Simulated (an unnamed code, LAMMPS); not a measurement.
# Glassy CaAl2SiO6 (130 atoms) in motion, part 2 of 3

Aim: follow glassy CaAl2SiO6 (130 atoms) for a short time with forces from DFT, then look at structure and electrons in the last frame.

unnamed code; Kohn-Sham DFT, PBE, PAW (set soft_2), plane waves.

The cell: 26 Al, 13 Ca, 78 O and 13 Si. The quench rate of 10 K/ps is orders of magnitude faster than experiment. The starting topology of bonds comes from the classical model. Sampling is at Γ alone, for a cell whose shortest periodic width is 12 Å.

So far. Step 3 (Single point at the start): The r.m.s. force component of 1.3 eV/Å sets the starting point.

## 4. Dynamics at 600 K

A Nosé–Hoover thermostat steers the temperature while disturbing the dynamics little. The time step is 1.0 fs.

The input, input.yaml:

```yaml
crystal:
  lattice:
    - [11.7561, 0.0, 0.0]
    - [0.0, 11.7561, 0.0]
    - [0.0, 0.0, 11.7561]
  atoms:
    [... the 130 atom lines of step 3 ...]
kpoints:
  mp_grid: { grid: [1, 1, 1] }
hamiltonian:
  xc: pbe
scf:
  occupations: { method: fixed }
output:
  forces: true
md:
  timestep: 1.0
  n_steps: 170
  ensemble: nvt_nose_hoover
  temperature: 600
  initial_velocities: maxwell_boltzmann
  seed: 5187
```

Run with:

```sh
> dft run input.yaml --threads 4 --pin off --max-ram 8192MiB --backend cpu --events-out ev --progress --plain --runs-dir out
```

Numbers of over 12 decimals in the logs are rounded to 6 here.

The program printed:

```text
Warning: md: disabling space-group detection — thermal motion breaks the input geometry's symmetry, so no spatial operation reduces the k-mesh or symmetrises the density; time reversal is kept, so that k and −k are solved as one point where they differ and the mesh holds both, and exact exchange and, on two spinor components, a DFT+U term hold to it where the run has them: [...]
[...]
Crystal: 130 atoms, lattice volume = 1624.762 Å³
Basis set: ecut = 420 eV, 31559 PW (Γ), exchange–correlation on 160×160×160 points (8 copies of the dense FFT grid, shifted against one another)
Bands: 494, of which v1, the nominal top of the filled ones, is band 364 counted from 1 (363 counted from 0)
Symmetry: 1 space group operations
k-points: 1
[...]
SCF iter   1: F=—  HF=-90289.030549 eV  |F-HF|=—  |Δ(HF+E_count)|=         —  Δρ=2.19e-3  dr2=1.26e-1  ethr=1.77e-3  ⟨swp⟩=8.0  Hψ=1582  notcnv=0  defer=128
[...]
SCF iter   9: F=-90289.041695 eV  HF=-90289.041695 eV  |F-HF|=3.90e-8  |Δ(HF+E_count)|=   1.64e-7  Δρ=2.29e-6  dr2=8.51e-8  ethr=1.37e-11  ⟨swp⟩=3.0  Hψ=1569  notcnv=0
SCF 1 converged in 9 iterations: F = -90289.041695 eV  dr2 = 8.51e-8
[...]
md step     0: t =     0.00 fs  T =   600.0 K  F+E_penalty+E_count = -90289.04169492 eV  E_kin = 10.004724 eV  conserved = -90279.03697100 eV  (9 SCF iters)
[... from here on, the SCF cycles and remarks between the steps are left out ...]
md step     1: t =     1.00 fs  T =   603.3 K  F+E_penalty+E_count = -90289.09565958 eV  E_kin = 10.059008 eV  conserved = -90279.03665057 eV  (9 SCF iters)
md step     2: t =     2.00 fs  T =   613.9 K  F+E_penalty+E_count = -90289.27331969 eV  E_kin = 10.235771 eV  conserved = -90279.03753154 eV  (9 SCF iters)
md step     3: t =     3.00 fs  T =   630.9 K  F+E_penalty+E_count = -90289.55992193 eV  E_kin = 10.520288 eV  conserved = -90279.03954982 eV  (9 SCF iters)
md step     4: t =     4.00 fs  T =   652.5 K  F+E_penalty+E_count = -90289.92243888 eV  E_kin = 10.879768 eV  conserved = -90279.04240503 eV  (9 SCF iters)
md step     5: t =     5.00 fs  T =   675.8 K  F+E_penalty+E_count = -90290.31429363 eV  E_kin = 11.268033 eV  conserved = -90279.04561236 eV  (4 SCF iters)
md step     6: t =     6.00 fs  T =   697.7 K  F+E_penalty+E_count = -90290.68294215 eV  E_kin = 11.632997 eV  conserved = -90279.04861215 eV  (4 SCF iters)
md step     7: t =     7.00 fs  T =   715.2 K  F+E_penalty+E_count = -90290.97867424 eV  E_kin = 11.925353 eV  conserved = -90279.05090131 eV  (3 SCF iters)
md step     8: t =     8.00 fs  T =   726.0 K  F+E_penalty+E_count = -90291.16263038 eV  E_kin = 12.106509 eV  conserved = -90279.05213529 eV  (4 SCF iters)
md step     9: t =     9.00 fs  T =   728.9 K  F+E_penalty+E_count = -90291.21235833 eV  E_kin = 12.154097 eV  conserved = -90279.05218668 eV  (3 SCF iters)
md step    10: t =    10.00 fs  T =   723.5 K  F+E_penalty+E_count = -90291.12404887 eV  E_kin = 12.064235 eV  conserved = -90279.05113668 eV  (9 SCF iters)
md step    11: t =    11.00 fs  T =   710.7 K  F+E_penalty+E_count = -90290.91151222 eV  E_kin = 11.850552 eV  conserved = -90279.04922347 eV  (4 SCF iters)
md step    12: t =    12.00 fs  T =   692.1 K  F+E_penalty+E_count = -90290.60263145 eV  E_kin = 11.540698 eV  conserved = -90279.04677071 eV  (4 SCF iters)
md step    13: t =    13.00 fs  T =   670.0 K  F+E_penalty+E_count = -90290.23430587 eV  E_kin = 11.171336 eV  conserved = -90279.04413069 eV  (4 SCF iters)
md step    14: t =    14.00 fs  T =   646.7 K  F+E_penalty+E_count = -90289.84691137 eV  E_kin = 10.782626 eV  conserved = -90279.04163146 eV  (4 SCF iters)
md step    15: t =    15.00 fs  T =   624.5 K  F+E_penalty+E_count = -90289.47911019 eV  E_kin = 10.413069 eV  conserved = -90279.03953349 eV  (3 SCF iters)
md step    16: t =    16.00 fs  T =   605.4 K  F+E_penalty+E_count = -90289.16360661 eV  E_kin = 10.095268 eV  conserved = -90279.03801194 eV  (4 SCF iters)
md step    17: t =    17.00 fs  T =   590.9 K  F+E_penalty+E_count = -90288.92418221 eV  E_kin = 9.852963 eV  conserved = -90279.03715136 eV  (4 SCF iters)
md step    18: t =    18.00 fs  T =   581.7 K  F+E_penalty+E_count = -90288.77413074 eV  E_kin = 9.699453 eV  conserved = -90279.03696415 eV  (3 SCF iters)
md step    19: t =    19.00 fs  T =   578.0 K  F+E_penalty+E_count = -90288.71602552 eV  E_kin = 9.637365 eV  conserved = -90279.03739249 eV  (3 SCF iters)
md step    20: t =    20.00 fs  T =   579.3 K  F+E_penalty+E_count = -90288.74261975 eV  E_kin = 9.659550 eV  conserved = -90279.03831716 eV  (9 SCF iters)
md step    21: t =    21.00 fs  T =   584.8 K  F+E_penalty+E_count = -90288.83859384 eV  E_kin = 9.750801 eV  conserved = -90279.03959357 eV  (4 SCF iters)
md step    22: t =    22.00 fs  T =   593.1 K  F+E_penalty+E_count = -90288.98282184 eV  E_kin = 9.890103 eV  conserved = -90279.04107389 eV  (4 SCF iters)
md step    23: t =    23.00 fs  T =   602.9 K  F+E_penalty+E_count = -90289.15084677 eV  E_kin = 10.053108 eV  conserved = -90279.04260965 eV  (4 SCF iters)
[...]
md step   163: t =   163.00 fs  T =   565.5 K  F+E_penalty+E_count = -90289.64838065 eV  E_kin = 9.429061 eV  conserved = -90279.04203779 eV  (4 SCF iters)
md step   164: t =   164.00 fs  T =   563.6 K  F+E_penalty+E_count = -90289.63402090 eV  E_kin = 9.397993 eV  conserved = -90279.04185931 eV  (4 SCF iters)
md step   165: t =   165.00 fs  T =   563.9 K  F+E_penalty+E_count = -90289.65665441 eV  E_kin = 9.403482 eV  conserved = -90279.04208030 eV  (4 SCF iters)
md step   166: t =   166.00 fs  T =   566.3 K  F+E_penalty+E_count = -90289.71284144 eV  E_kin = 9.442092 eV  conserved = -90279.04263636 eV  (3 SCF iters)
md step   167: t =   167.00 fs  T =   570.0 K  F+E_penalty+E_count = -90289.79399148 eV  E_kin = 9.505321 eV  conserved = -90279.04338242 eV  (4 SCF iters)
md step   168: t =   168.00 fs  T =   574.6 K  F+E_penalty+E_count = -90289.88859306 eV  E_kin = 9.581780 eV  conserved = -90279.04415077 eV  (3 SCF iters)
md step   169: t =   169.00 fs  T =   579.3 K  F+E_penalty+E_count = -90289.98481684 eV  E_kin = 9.659751 eV  conserved = -90279.04480467 eV  (3 SCF iters)
md step   170: t =   170.00 fs  T =   583.5 K  F+E_penalty+E_count = -90290.07264280 eV  E_kin = 9.729279 eV  conserved = -90279.04527054 eV  (9 SCF iters)
SCF converged after 9 iterations
Free energy (F): -90290.072643 eV
[...]
Internal energy: -90290.072643 eV  (E = F + TS)
E sigma→0 (E₀):  -90290.072643 eV
Fermi energy:    5.379231 eV
[...]
--- Forces (eV/Å), atoms counted from 1 ---
  atom   1  Al    -0.54164891    -0.23663631     0.63540854
  atom   2  Al    -1.43413959     1.59288264    -1.86576489
  atom   3  Al    -0.28428545    -0.32166943    -0.11359656
  atom   4  Al     0.29077784     0.05144478    -0.52436581
  atom   5  Al     0.69309385    -0.64089764     1.44432584
  atom   6  Al    -1.62558825     1.33017316    -1.23210170
  atom   7  Al    -0.90396116     0.53690565    -1.07687622
  atom   8  Al     0.34384019    -0.47418652     0.78657933
  atom   9  Al    -1.11593977    -2.50963250     0.49397540
  atom  10  Al     1.48562859    -1.28371846    -1.62695938
  atom  11  Al    -0.49583572    -0.69420278    -0.46301345
  atom  12  Al    -0.40723510    -0.14485939     1.09254335
  atom  13  Al    -1.43542728     1.09982202     1.79555324
  atom  14  Al    -0.49844172    -0.30613086     0.66275224
[...]
atom 129  Si    -0.51089047     1.49450006     1.54743097
  atom 130  Si    -0.22297938    -2.10129682     3.30973457
  max |Σ_I F_I| component: 5.92e-5 eV/Å
--- MD trajectory: 170 steps, t = 0.0 → 170.0 fs ---
  final state: T = 583.5 K   F+E_penalty+E_count = -90290.07264280 eV   E_kin = 9.729279 eV
  conserved energy: peak-to-peak 1.554e-2 eV (1.195e-4 eV/atom) over 170.0 fs
```

Wall time 63 min (4 threads of Arm Neoverse N1, shared host); peak memory 2.3 GiB.

The program notes that it switched symmetry off.

The trajectory, sampled:

```tsv
time (fs)	T (K)	potential (meV/atom)	conserved (meV/atom)
0.0	600	0.0	0.00
11.0	711	-14.4	-0.09
23.0	603	-0.8	-0.04
34.0	561	4.3	-0.01
45.0	656	-8.3	-0.08
57.0	575	1.6	-0.03
68.0	565	2.6	-0.05
79.0	590	-1.0	-0.04
91.0	620	-5.2	-0.05
102.0	620	-5.6	-0.04
113.0	682	-14.2	-0.07
125.0	631	-8.7	-0.06
136.0	558	-0.5	-0.04
147.0	584	-5.0	-0.06
159.0	588	-7.0	-0.06
170.0	583	-7.9	-0.06
```

Mean square displacement from the first frame to the last: Al 0.083 Å², Ca 0.095 Å², O 0.11 Å², Si 0.076 Å².

The mean square displacement by time lag:

```tsv
time lag (fs)	Al (Å²)	Ca (Å²)	O (Å²)	Si (Å²)
1.0	5.5e-5	3.3e-5	9.6e-5	5.7e-5
4.0	8.7e-4	5.3e-4	0.00152	9.0e-4
8.0	0.00334	0.00208	0.00583	0.00340
11.0	0.00604	0.00389	0.0105	0.00604
15.0	0.0104	0.00711	0.0179	0.0100
18.0	0.0140	0.0101	0.0239	0.0130
22.0	0.0188	0.0147	0.0319	0.0166
25.0	0.0223	0.0185	0.0377	0.0189
29.0	0.0266	0.0241	0.0452	0.0214
32.0	0.0295	0.0286	0.0506	0.0231
36.0	0.0328	0.0348	0.0576	0.0253
39.0	0.0349	0.0397	0.0628	0.0271
43.0	0.0374	0.0462	0.0698	0.0296
46.0	0.0391	0.0511	0.075	0.0316
50.0	0.0411	0.0575	0.0816	0.0342
53.0	0.0426	0.0623	0.0863	0.0362
57.0	0.0445	0.0686	0.0919	0.0386
60.0	0.0460	0.0731	0.0957	0.0404
64.0	0.0482	0.0790	0.100	0.0427
67.0	0.0499	0.0832	0.103	0.0445
71.0	0.0524	0.0886	0.107	0.0470
74.0	0.0543	0.0925	0.109	0.0491
78.0	0.0569	0.0974	0.112	0.0520
81.0	0.0589	0.101	0.113	0.0542
85.0	0.0615	0.105	0.115	0.0571
```

Over the second half of 170 fs the temperature averages 609 K with swings of 38 K r.m.s. The conserved energy stays within 0.12 meV/atom, peak to peak. From first frame to last O has the largest mean square displacement, 0.11 Å² at the end; the farthest move is 0.79 Å. The count of bonds goes from 241 in the first frame to 238 in the last, by one set of cutoffs: 9 pairs passed out of them and 6 came within. The run spans 0.17 ps, too short for its means to be equilibrium values.

## 5. Structure statistics late in the run

The g(r) is a mean over the second half; what follows it is taken at the last frame.

Bonds before and after, by the cutoffs listed below:

```tsv
pair	bonds before	bonds after	mean before (Å)	mean after (Å)	spread before (Å)	spread after (Å)
O-Al	108	108	1.787	1.819	0.094	0.084
O-Ca	81	78	2.563	2.478	0.202	0.185
O-Si	52	52	1.617	1.660	0.064	0.058
```

Density 2.90 g/cm³, 12.50 Å³ an atom.

Mean of 14 frames. Pair distribution functions g(r), in bins of 0.2 Å:

```tsv
r (Å)	total	O-O	O-Al	O-Ca	O-Si	Al-Al	Al-Ca
1.50	0.29	0.00	0.00	0.00	2.46	0.00	0.00
1.70	2.46	0.00	5.47	0.00	9.51	0.00	0.00
1.90	1.15	0.00	4.72	0.00	0.16	0.00	0.00
2.10	0.12	0.00	0.34	0.33	0.00	0.00	0.00
2.30	0.43	0.10	0.08	3.17	0.00	0.00	0.00
2.50	0.83	1.15	0.22	2.94	0.03	0.15	0.00
2.70	1.20	2.70	0.11	1.29	0.09	0.54	0.00
2.90	1.08	2.17	0.30	0.49	0.16	1.64	0.59
3.10	1.21	1.59	0.52	0.51	0.37	3.97	1.89
3.30	1.17	1.11	0.76	0.66	0.78	3.29	2.42
3.50	0.98	0.70	1.07	0.84	1.10	1.22	2.14
3.70	0.92	0.56	1.26	0.74	1.17	0.12	1.96
3.90	0.96	0.62	1.19	0.93	1.50	0.55	1.46
4.10	1.10	0.60	1.54	1.25	1.85	0.45	0.82
4.30	1.10	0.69	1.75	1.10	1.48	0.40	0.79
4.50	1.02	0.88	1.46	0.98	1.04	0.58	0.72
4.70	1.01	1.13	0.97	1.28	0.78	0.66	0.69
4.90	1.00	1.27	0.69	1.29	0.68	0.87	0.70
5.10	0.97	1.33	0.51	1.06	0.76	1.12	0.54
5.30	0.93	1.19	0.60	1.03	0.69	1.56	0.63
5.50	0.94	1.14	0.73	0.96	0.71	1.15	0.83
5.70	0.99	1.08	0.93	0.84	0.98	0.99	0.97
```

Bonds by pair of elements; cutoffs follow the first minimum of g(r), held within bounds set by covalent radii, and pairs that aren't listed don't count as bonded:

```tsv
pair A-B	cutoff (Å)	bonds	mean length (Å)	spread (Å)	shortest (Å)	B about A	A about B
O-Al	2.27	108	1.82	0.084	1.68	1.39	4.15
O-Ca	2.98	78	2.48	0.185	2.07	1	6
O-Si	2.16	52	1.66	0.058	1.56	0.667	4
```

How many atoms have how many bonded neighbours:

```tsv
element	mean	2	3	4	5	6	7	8
Al	4.15	0	0	22	4	0	0	0
Ca	6	0	0	0	4	6	2	1
O	3.05	10	54	14	0	0	0	0
Si	4	0	0	13	0	0	0	0
```

Bond angles, per cent of each kind in bins of 5°:

```tsv
angle (°)	O-Ca-O	O-Al-O	Al-O-Ca	O-Si-O	Al-O-Al
50–55	0.5	0.0	0.0	0.0	0.0
55–60	1.5	0.0	0.0	0.0	0.0
60–65	6.0	0.0	0.0	0.0	0.0
65–70	6.5	0.0	0.0	0.0	0.0
70–75	6.0	0.6	0.0	0.0	0.0
75–80	5.0	1.2	1.2	0.0	0.0
80–85	9.0	2.3	2.3	0.0	1.8
85–90	6.5	8.1	11.6	1.3	1.8
90–95	9.5	11.0	17.4	1.3	1.8
95–100	3.5	8.7	12.8	7.7	3.7
100–105	2.5	11.6	10.5	20.5	3.7
105–110	8.0	15.1	2.3	25.6	5.6
110–115	5.5	14.0	8.1	20.5	13.0
115–120	2.5	9.9	11.6	12.8	22.2
120–125	4.0	5.2	2.3	6.4	11.1
125–130	3.0	3.5	9.3	2.6	7.4
130–135	3.0	2.3	2.3	1.3	5.6
135–140	2.5	1.2	3.5	0.0	7.4
140–145	2.0	2.3	2.3	0.0	5.6
145–150	4.5	0.6	2.3	0.0	1.8
150–155	3.5	0.0	0.0	0.0	1.8
155–160	1.5	1.2	0.0	0.0	3.7
160–165	2.0	0.6	0.0	0.0	0.0
165–170	0.5	0.0	0.0	0.0	0.0
170–175	1.0	0.6	0.0	0.0	0.0
175–180	0.0	0.0	0.0	0.0	1.8
```

Bond angles (no mean is given where the spread exceeds 20°):

```tsv
angle	count	mean (°)	spread (°)
O-Ca-O	200	-	-
O-Al-O	172	108	16.7
Al-O-Ca	86	107	16.9
O-Si-O	78	109	8
Al-O-Al	54	122	17.3
```

Oxygen atoms by the number of network formers (Si, P, Ge, B, Al, As, Ga) bound to them:

```tsv
network formers bound to O	O atoms	per cent
0	0	0
1	10	12.8
2	54	69.2
3	14	17.9
```

Network units: each former by its oxygen neighbours and how many of them bridge to another former:

```tsv
former	O neighbours	bridging O	atoms
Si	4	2	1
Si	4	3	5
Si	4	4	7
Al	4	3	3
Al	4	4	19
Al	5	5	4
```

Bond length by coordination (bonds to H left out):

```tsv
element	coordination	atoms	mean bond length (Å)
Al	4	22	1.80
Al	5	4	1.88
Ca	5	4	2.45
Ca	6	6	2.48
Ca	7	2	2.50
Ca	8	1	2.53
O	2	10	1.69
O	3	54	1.97
O	4	14	2.19
```

Rings of the network by King's shortest-path rule, up to 12 atoms, one path for each pair of neighbours; H, halogens, alkali and alkaline-earth atoms are left out, and the last column divides by all other atoms, bonded or not:

```tsv
ring size (atoms)	rings	per network atom
4	3	0.026
6	9	0.077
8	23	0.197
10	26	0.222
12	27	0.231
```

For some of the pairs, g(r) has its first main peak near 2.7 Å (O-O), 1.8 Å (O-Al), 2.4 Å (O-Ca), 1.6 Å (O-Si), 3.1 Å (Al-Al) and 3.2 Å (Al-Ca). By these cutoffs 85 % of Al atoms have 4, 46 % of Ca atoms have 6, 69 % of O atoms have 3 and all Si atoms have 4 bonded neighbours. 69 % of the oxygens bridge two formers (Si and Al) and 13 % are non-bridging; 18 % join three. The commonest Al unit has 4 oxygens, 4 of them shared with other formers (19 of 26 atoms). Rings of 12 atoms are the most common (31 % of those counted); sizes run from 4 to 12, where the search stops.

(Part 2 of 3 ends here.)

[Logs are printed without paths, hosts, clocks, repeated set-up lines and the standing remarks that a program may print on its own settings, such as how far it seeks lower states.]

[Hosts, paths, dates, database ids (printed as entryN), source tags and the programs' standing remarks are cut or masked in the printed files.]
